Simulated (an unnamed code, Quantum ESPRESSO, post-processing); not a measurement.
# honeycomb AlP, 1 layer: response to a perpendicular field, part 2 of 2

Aim: how honeycomb AlP, 1 layer screens a field along its normal, and what the field does to its bands.

Quantum ESPRESSO 7.5; plane-wave DFT, PBE, SG15 norm-conserving pseudopotentials; geometry and cross-check by the unnamed code with PAW datasets.

So far. Step 13 (Bands along a path: field 0.4 V/Å): Along this path the valence top lies at K and the conduction bottom at Γ. Step 14 (Valence density): The density integrates to 16.000 electrons, as the 16 of the input ask.

**19. The same in the unnamed code: field 0.1 V/Å**

A second code with its own PAW datasets, on the same atoms.

Level of this step: plane-wave DFT, PBE, unnamed-code PAW (unnamed code).

The input, input.yaml:

```yaml
crystal:
  lattice:
    - [3.9404089219, 0.0, 0.0]
    - [-1.970204461, 3.4124942277, 0.0]
    - [0.0, 0.0, 17.3]
  atoms:
    - { symbol: P, position: [0.6666666667, 0.3333333333, 0.4995443562] }
    - { symbol: Al, position: [0.3333333333, 0.6666666667, 0.5004556438] }
kpoints:
  mp_grid: { grid: [12, 12, 1] }
hamiltonian:
  xc: pbe
scf:
  occupations: { method: fermi_dirac, width: 0.054 }
  convergence: { dr2_threshold: 1.0e-09 }
efield:
  axis: 3
  dipole_correction: true
  ramp_position: 0.97
  ramp_width: 0.04
  amplitude: 0.1
output:
  write_potential: true
  write_density: true
  volumetric_format: npy
```

On the command line:

```
$ dft run input.yaml --threads 4 --pin off --max-ram 8192MiB --backend cpu --events-out ev --progress --plain --runs-dir out
```

Elapsed: 1.4 s, on 4 threads of Arm Neoverse V2, shared host; peak memory 0.34 GiB; 5.3 s of CPU time.

Numbers from this step:

```
free energy             : -1293.3969 eV
Fermi energy            : -2.342 eV
gap by band count       : 2.312 eV
dipole along the normal : 0.02580 e·Å
```

At 0.1 V/Å the unnamed code's dipole is 0.0258 e Å against 0.0257 from pw.x.

**20. Cross-check with the unnamed code: field -0.1 V/Å**

input.yaml is the input of step 19 with these lines changed:

```diff
@@ -20,3 +20,3 @@
   ramp_width: 0.04
-  amplitude: 0.1
+  amplitude: -0.1
 output:
```

Run time: 1.5 s. Hardware: 4 threads; peak memory 0.35 GiB.

This step gave:

- free energy: -1293.3963 eV
- Fermi energy: -2.371 eV
- dipole along the normal: -0.01958 e·Å

**21. Dipole against field, the unnamed code**

Table of dipole along the normal, dipole moment by applied field:

| applied field (V/Å) | dipole along the normal, dipole moment (e·Å) |
| --- | --- |
| -0.1000 | -0.0196 |
| 0.0000 | 0.00311 |
| 0.1000 | 0.0258 |

**22. Ground state, with conv_thr = 1e-06**

How much does a setting matter? One run is repeated with a change.

Level of this step: plane-wave DFT, PBE, SG15 norm-conserving pseudopotentials (Quantum ESPRESSO 7.5).

The input, f1.w0.in:

```
&control
  prefix = 'f1.w0'
  outdir = './out'
  pseudo_dir = './pseudo'
  calculation = 'scf'
  tprnfor = .true.
  tefield = .true.
  dipfield = .true.
/
&system
  ibrav = 0
  nat = 2
  ntyp = 2
  ecutwfc = 60
  ecutrho = 240
  occupations = 'smearing'
  smearing = 'fd'
  degauss = 0.004
  edir = 3
  emaxpos = 0.97
  eopreg = 0.04
  eamp = 0.00194469
/
&electrons
  conv_thr = 1e-06
  mixing_beta = 0.4
  electron_maxstep = 120
  mixing_mode = 'plain'
/
ATOMIC_SPECIES
  P   30.9738  P_ONCV_PBE-1.2.upf
  Al  26.9815  Al_ONCV_PBE-1.2.upf
CELL_PARAMETERS angstrom
  3.94040892191004 0.00000000000000 0.00000000000000
  -1.97020446095502 3.41249422767295 0.00000000000000
  0.00000000000000 0.00000000000000 17.30000000000000
ATOMIC_POSITIONS crystal
  P   0.666666666667 0.333333333333 0.499544356160
  Al  0.333333333333 0.666666666667 0.500455643840
K_POINTS automatic
  12 12 1 0 0 0
```

On the command line:

```
$ OMP_NUM_THREADS=1 mpirun -n 4 pw.x -nk 4 -in f1.w0.in > f1.w0.out
```

Beside the run it was changed from:

| quantity | this run | unchanged run | difference |
| --- | --- | --- | --- |
| dipole along the normal (e·Å) | 0.02580 | 0.02571 | 8.3e-5 |
| free energy (eV) | -2062.883 | -2062.883 | 2.3e-6 |
| SCF iterations | 8 | 7 |  |

The free energy moves by +0.0012 meV an atom.

This run starts from superposed atoms, the unchanged one from a saved density, so their iteration counts don't compare.

The physical values in this table move by up to 0.32 %.

**23. Self-consistent run, with ecutwcf = 40**

Another try, with an input changed as a hurried user might.

The input, f1.bad.in:

```
&control
  prefix = 'f1.bad'
  outdir = './out'
  pseudo_dir = './pseudo'
  calculation = 'scf'
  tprnfor = .true.
  tefield = .true.
  dipfield = .true.
/
&system
  ibrav = 0
  nat = 2
  ntyp = 2
  ecutwfc = 60
  ecutrho = 240
  occupations = 'smearing'
  smearing = 'fd'
  degauss = 0.004
  edir = 3
  emaxpos = 0.97
  eopreg = 0.04
  eamp = 0.00194469
  ecutwcf = 40
/
&electrons
  conv_thr = 1e-09
  mixing_beta = 0.4
  electron_maxstep = 100
  mixing_mode = 'plain'
/
ATOMIC_SPECIES
  P   30.9738  P_ONCV_PBE-1.2.upf
  Al  26.9815  Al_ONCV_PBE-1.2.upf
CELL_PARAMETERS angstrom
  3.94040892191004 0.00000000000000 0.00000000000000
  -1.97020446095502 3.41249422767295 0.00000000000000
  0.00000000000000 0.00000000000000 17.30000000000000
ATOMIC_POSITIONS crystal
  P   0.666666666667 0.333333333333 0.499544356160
  Al  0.333333333333 0.666666666667 0.500455643840
K_POINTS automatic
  12 12 1 0 0 0
```

On the command line:

```
$ OMP_NUM_THREADS=1 mpirun -n 4 pw.x -nk 4 -in f1.bad.in > f1.bad.out
```

The program refused the input before any cycle.

The program's message: “Error in routine  read_namelists (1): bad line in namelist &system: "  ecutwcf = 40" (error could be in the previous line)”

A key was misspelt on purpose.

The message: “read_namelists (1): bad line in namelist &system: " ecutwcf = 40" (error could be in the previous line)”. The namelist reader stops at a key that the namelist doesn't hold; the line has to be put right or, where the proper key already stands in the input, deleted.

**24. The arithmetic**

α = Δp/E = (0.02571 − (0.00308)) e Å / 0.1 V/Å = 0.2263 e Å²/V; times e/(4πε₀) = 14.40 V Å this is 3.259 Å³. With A = 13.447 Å², 4πα/A = 3.045 Å.

**25. Outcome**

```yaml
polarisability_along_the_normal_a_cell: 3.26 Å³
sheet_polarisability_4pi_alpha_a: 3.05 Å
dipole_without_a_field: 0.0031 e·Å
kohn_sham_ionisation_potential_upper_face: 5.33 eV
gap_along_the_path_at_0_v_a: 2.29 eV
gap_along_the_path_at_0p2_v_a: 2.29 eV
gap_along_the_path_at_0p4_v_a: 2.28 eV
```

What this shows: The sheet answers a field with a polarisability of 3.26 Å³ a cell, or 4πα/A = 3.05 Å (PBE, SG15 norm-conserving). In pw.x the dipole follows the field linearly over the range tried. A perfect conductor 3.05 Å thick would screen alike; the outer atoms lie 0.02 Å apart. At 0.1 V/Å the sheet takes 0.305 eV off the potential drop. At 0.2 V/Å the gap along the path is unchanged within 0.01 eV. Quantum ESPRESSO and the unnamed code give 3.259 and 3.267 Å³ for the polarisability (pw.x from 0 and 0.1 V/Å, the unnamed code from ±0.1 V/Å), which agree. The ions stay at their zero-field places, so this is the electrons' response alone. Semilocal gaps are too small, and in strong fields empty levels can belong to the vacuum.

[Logs are printed without paths, hosts, clocks, repeated set-up lines and the standing remarks that a program may print on its own settings, such as how far it seeks lower states.]

[Hosts, paths, dates, database ids (printed as entryN), source tags and the programs' standing remarks are cut or masked in the printed files.]

[Maps of the electrostatic potential energy from the unnamed code leave out the sawtooth potential of an applied field or a dipole correction, so their vacuum need not be flat; planar profiles and work functions include it.]
